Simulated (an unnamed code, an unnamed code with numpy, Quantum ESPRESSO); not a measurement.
# Quantum ESPRESSO and the unnamed code on the carriers of LaP (invented, zincblende type), part 2 of 2

Wanted: the same band-edge quantities of LaP (invented, zincblende type) from two programs at one cell.

Quantum ESPRESSO 7.5 and the unnamed code; DFT PBE, scalar-relativistic, plane waves, SSSP efficiency pseudopotentials (the session's first sound run).

So far, mean eps_0 (ions relaxed, fixed cell): step 8 (modes, infrared intensities and the static constant …) 13.2.

## 10. Effective masses, the unnamed code

Input file input.yaml:

```yaml
crystal:
  lattice:
    - [0.0, 3.314204401, 3.314204401]
    - [3.314204401, 0.0, 3.314204401]
    - [3.314204401, 3.314204401, 0.0]
  atoms:
    - { symbol: La, position: [0.0, 0.0, 0.0] }
    - { symbol: P, position: [0.25, 0.25, 0.25] }
kpoints:
  mp_grid: { grid: [6, 6, 6] }
hamiltonian:
  xc: pbe
scf:
  occupations: { method: gaussian, width: 0.01 }
  n_extra_bands: 8
output:
  eigenvalues: true
  eigenstates:
    kpoints:
      - [0.0, 0.385784938, -0.385784938]
      - [0.0, 0.390004714, -0.381565162]
      - [0.004219776, 0.385784938, -0.381565162]
      - [0.004219776, 0.390004714, -0.385784938]
      - [0.002983832, 0.388768771, -0.379817274]
      - [-0.002983832, 0.388768771, -0.385784938]
      - [0.002983832, 0.391752603, -0.382801106]
      - [-0.002983832, 0.385784938, -0.382801106]
      [... 204 more points cut here ...]
checkpoint:
  read: start.run
  write: ck
  compress: false
  write_wavefunctions: false
  write_every: 100000
```

The run is started by

```sh
$ dft run input.yaml --threads 4 --pin off --max-ram 9216MiB --backend cpu --events-out ev --progress --plain --runs-dir out
```

It took 3.8 s on 4 threads of Arm Neoverse V2, shared host; peak memory 0.37 GiB.

Numbers from this step:

```
gap                             : 1.526 eV
least direct gap at the extrema : 1.526 eV
```

Principal masses from central differences at 0.008 and 0.03 1/Å; none where several bands meet, where no mass tensor could be fitted or where the gap at the point is too small for a parabola. Band extrema:

```
      band               point      k1      k2       k3  valleys in the zone  degeneracy  E - E_VBM (eV)  direct gap there (eV)  m1 (m_e)  m2 (m_e)  m3 (m_e)  DOS mass of one valley (m_e)  conductivity mass (m_e)  non-parabolicity (1/eV)
conduction     (0,-0.61,-0.39)       0  0.3858  -0.3858                   12           1           1.526                  1.757     0.509     0.707      5.92                          1.29                    0.845                        -
conduction                   W    0.25    -0.5    -0.25                    6           1           1.526                  1.526      1.39      1.39      3.74                          1.93                     1.75                        -
conduction  (0.07,-0.58,-0.35)  0.0676  0.4179  -0.3502                   24           1            1.53                  1.664     0.528     0.743      48.6                          2.67                     0.92                        -
   valence   (0.24,-0.5,-0.26)  0.2429    -0.5  -0.2571                   12           1               0                  1.527     0.783     0.791      52.5                          3.19                     1.17                        -
```

Cartesian directions of the cell. Directional masses, by row:

```
      band               point  branch from the edge  offset from the edge (eV)  m along 100 (m_e)  m along 010 (m_e)  m along 001 (m_e)  m along 110 (m_e)  m along 101 (m_e)  m along 011 (m_e)  m along 111 (m_e)
conduction     (0,-0.61,-0.39)                     1                          0              0.506               1.26               1.26              0.727              0.727               5.88                1.3
conduction                   W                     1                          0               1.38               3.68               1.38               2.03               1.38               2.03               1.76
conduction  (0.07,-0.58,-0.35)                     1                          0              0.526                1.7               1.28              0.809              0.748               34.4               1.54
   valence   (0.24,-0.5,-0.26)                     1                          0              0.791                 53              0.783               1.56              0.787               1.54               1.17
```

The refined gap is 1.526 eV, 26 meV under the value on the ground-state mesh, which misses an extremum. Spin–orbit coupling is left out, and with these heavy atoms it can move the edges and change the masses.

## 11. Transport from the interpolated bands, the unnamed code

This step: DFT PBE, scalar-relativistic, plane waves, PAW (unnamed code with numpy post-processing).

Numbers from this step:

* hole density-of-states mass at 300 K: 8.62 m_e, all valleys
* electron density-of-states mass at 300 K: 10.3 m_e, all valleys; rough where light
* gap used: 1.526 eV

Mean of the diagonal. Table of Seebeck coefficient by n-type doping:

```
n-type doping (cm^-3)  300 K (μV/K)  600 K (μV/K)  900 K (μV/K)
               1.0e17          -957         -1012          -187
               1.0e18          -759          -814          -795
               3.0e18          -664          -720          -741
               1.0e19          -560          -616          -642
               3.0e19          -466          -521          -548
               1.0e20          -362          -417          -444
               3.0e20          -268          -323          -349
               1.0e21          -166          -219          -245
```

Mean of the diagonal. The Seebeck coefficient by p-type doping:

```
p-type doping (cm^-3)  300 K (μV/K)  600 K (μV/K)  900 K (μV/K)
               1.0e17           934           992           452
               1.0e18           735           794           801
               3.0e18           640           699           729
               1.0e19           537           595           628
               3.0e19           442           500           533
               1.0e20           338           397           430
               3.0e20           244           302           335
               1.0e21           143           199           231
```

Settings: bands on 18×18×18 points, 1247 star functions (5 a point), sums on 108×108×108; no shift of the gap.

The thermal density-of-states mass of electrons, 10 mₑ, differs from 6.8 mₑ from the curvature and the valley count: further valleys within a few kT add their states.

## 12. Deformation potentials, the unnamed code

This step gave:

```
bulk modulus                            : 46 GPa
conduction volume potential             : 3.694 eV, from the deepest semicore band
valence volume potential                : 2.905 eV, from the deepest semicore band
C11                                     : 48.9 GPa
C12                                     : 44.6 GPa
effective acoustic potentials           : 3.69 eV, electrons, as the scattering model takes them: the volume part, with a shear part where a uniaxial potential or b and d were obtained; below cubic symmetry the r.m.s. over the strain directions that were run, each counted once
volume deformation potential of the gap : 0.789 eV, dE_gap/dlnV
pressure coefficient of the gap         : -17.1 meV/GPa
```

Central differences at +-0.005; hydro per unit volume strain; trig: xy = yz = xz; mean over a degenerate set; potential at the nuclei: smooth potential under a Gaussian of 0.2 Å, mean over atoms; neither reference gives absolute potentials. Deformation, by row:

```
strain        band               point  kx (Å⁻¹)  ky (Å⁻¹)  kz (Å⁻¹)  dE/d(strain), from the electrostatic potential at the nuclei (eV)  the same from the deepest semicore band (eV)  lowest branch less the mean (eV)  highest branch less the mean (eV)
 hydro  conduction     (0,-0.61,-0.39)    -0.948    -0.217     0.217                                                              2.454                                         3.694                                 -                                  -
 hydro  conduction                   W    -0.948    -0.474         0                                                              2.269                                         3.509                                 -                                  -
 hydro  conduction  (0.07,-0.58,-0.35)    -0.948    -0.284     0.156                                                              2.422                                         3.662                                 -                                  -
 hydro     valence   (0.24,-0.5,-0.26)    -0.948     -0.46         0                                                              1.665                                         2.905                                 -                                  -
    zz  conduction     (0,-0.61,-0.39)    -0.948    -0.217     0.217                                                              2.937                                          4.18                                 -                                  -
    zz  conduction     (0,-0.61,-0.39)    -0.217     0.217    -0.948                                                              1.478                                         2.721                                 -                                  -
    zz  conduction                   W    -0.948    -0.474         0                                                              1.458                                         2.701                                 -                                  -
    zz  conduction                   W    -0.948         0    -0.474                                                              3.881                                         5.124                                 -                                  -
    zz  conduction  (0.07,-0.58,-0.35)    -0.948    -0.284     0.156                                                              2.574                                         3.817                                 -                                  -
    zz  conduction  (0.07,-0.58,-0.35)    -0.948     0.156    -0.284                                                              3.247                                          4.49                                 -                                  -
    zz  conduction  (0.07,-0.58,-0.35)    -0.284     0.156    -0.948                                                              1.435                                         2.678                                 -                                  -
    zz     valence   (0.24,-0.5,-0.26)    -0.948     -0.46         0                                                              2.627                                          3.87                                 -                                  -
    zz     valence   (0.24,-0.5,-0.26)    -0.948         0     -0.46                                                             -0.277                                         0.966                                 -                                  -
    zz     valence   (0.24,-0.5,-0.26)     -0.46         0    -0.948                                                              2.634                                         3.877                                 -                                  -
  trig  conduction     (0,-0.61,-0.39)    -0.948    -0.217     0.217                                                              0.446                                         0.442                                 -                                  -
  trig  conduction     (0,-0.61,-0.39)     0.217    -0.948     0.217                                                             -0.454                                        -0.458                                 -                                  -
  trig  conduction                   W    -0.948    -0.474         0                                                                  0                                        -0.004                                 -                                  -
  trig  conduction  (0.07,-0.58,-0.35)    -0.948    -0.284     0.156                                                              0.388                                         0.384                                 -                                  -
  trig     valence   (0.24,-0.5,-0.26)    -0.948     -0.46         0                                                             -0.006                                        -0.009                                 -                                  -
```

One per cent more volume, by uniform scaling, moves the gap of 1.53 eV by +8 meV.

## 13. Zone-centre phonons and dielectric response, the unnamed code

The force constants come from the linear response of the density to a displacement.

This step: DFT PBE, scalar-relativistic, plane waves, PAW (unnamed code).

input.yaml, the sections that differ from step 10:

```yaml
scf:
  occupations: { method: fixed }
output:
  eigenvalues: true
phonons:
  method: dfpt
  dielectric: true
  rigid_motions: translations
# crystal, kpoints, hamiltonian: as in step 10
# checkpoint: removed
```

Elapsed: 9.5 s, on 4 threads; peak memory 0.5 GiB; 35 s of CPU time.

Numbers from this step:

```yaml
vbm_k: 0.3333, -0.5, -0.1667
cbm_k: -0.5, 0.1667, -0.3333
gamma_frequencies: 0, 0, 0, 228.4, 228.4, 228.4 cm⁻¹ (negative: imaginary), no LO-TO term
point_group: -43m
```

ε∞:

```
8.03 0.00 0.00
0.00 8.03 0.00
0.00 0.00 8.03
```

ε₀ (ions relaxed, fixed cell):

```
13.41  0.00  0.00
 0.00 13.41  0.00
 0.00  0.00 13.41
```

Born charge (rows field, columns displacement) (e), principal values of the symmetric part by kind of site:

```
atom  atoms with these values    low  middle   high   mean
 La1                        1   3.24    3.24   3.24   3.24
  P2                        1  -3.24   -3.24  -3.24  -3.24
```

In full for P2:

```
-3.24  0.00  0.00
 0.00 -3.24  0.00
 0.00  0.00 -3.24
```

The ions raise the dielectric constant from 8.03 to 13.4, as means over the axes. At Γ itself the modes leave out the LO-TO term; with it the longitudinal polar modes lie above their transverse partners.

## 14. What came out

| Property | Result |
| --- | --- |
| gap | 1.52 (Quantum ESPRESSO), 1.53 (unnamed code) eV |
| electron conductivity mass | 1.7 (Quantum ESPRESSO), 0.845 (unnamed code) mₑ |
| Seebeck, n-type 1e19 cm⁻³, 300 K | -559 (Quantum ESPRESSO), -560 (unnamed code) µV/K |
| Seebeck, p-type 1e19 cm⁻³, 300 K | 537 (Quantum ESPRESSO), 537 (unnamed code) µV/K |
| volume deformation potential of the gap | 0.605 (Quantum ESPRESSO), 0.789 (unnamed code) eV |
| pressure coefficient of the gap | -13 (Quantum ESPRESSO), -17.1 (unnamed code) meV/GPa |
| bulk modulus | 46.5 (Quantum ESPRESSO), 46 (unnamed code) GPa |
| C44 | 9.8 (Quantum ESPRESSO), 9.8 (unnamed code) GPa |
| ε∞ | 7.95 (Quantum ESPRESSO), 8.03 (unnamed code) |
| static dielectric constant | 13.2 (Quantum ESPRESSO), 13.4 (unnamed code) |

The gaps differ by 4 meV. Among the quantities of the table that exceed 0.2 in their units, and the masses, the largest relative difference is in the electron conductivity mass (50 %), and the median over these 10 is 1.0 %. The programs use different potentials, which explains part of the differences. Potentials of a single edge depend on each program's reference level, so only differences of edges are ranked here. The runs shown took (CPU time) 63 s in the unnamed code, on shared hosts. The structure was relaxed in Quantum ESPRESSO beforehand. The strained runs behind the potentials are not shown. Semilocal functionals usually give gaps that are too small, and light masses that are too light along with them. Spin–orbit coupling is left out, which can shift and split bands of the heavier elements. The structure was built on a prototype and is not known to exist; its stability against other structures was not tested. A valley off the symmetry points is so flat that its masses mean little at room temperature.

[Launcher and loader lines and one remark on files are left out of these logs.]

[Logs are printed without paths, hosts, clocks, repeated set-up lines and the standing remarks that a program may print on its own settings, such as how far it seeks lower states.]

[Hosts, paths, dates, database ids (printed as entryN), source tags and the programs' standing remarks are cut or masked in the printed files.]
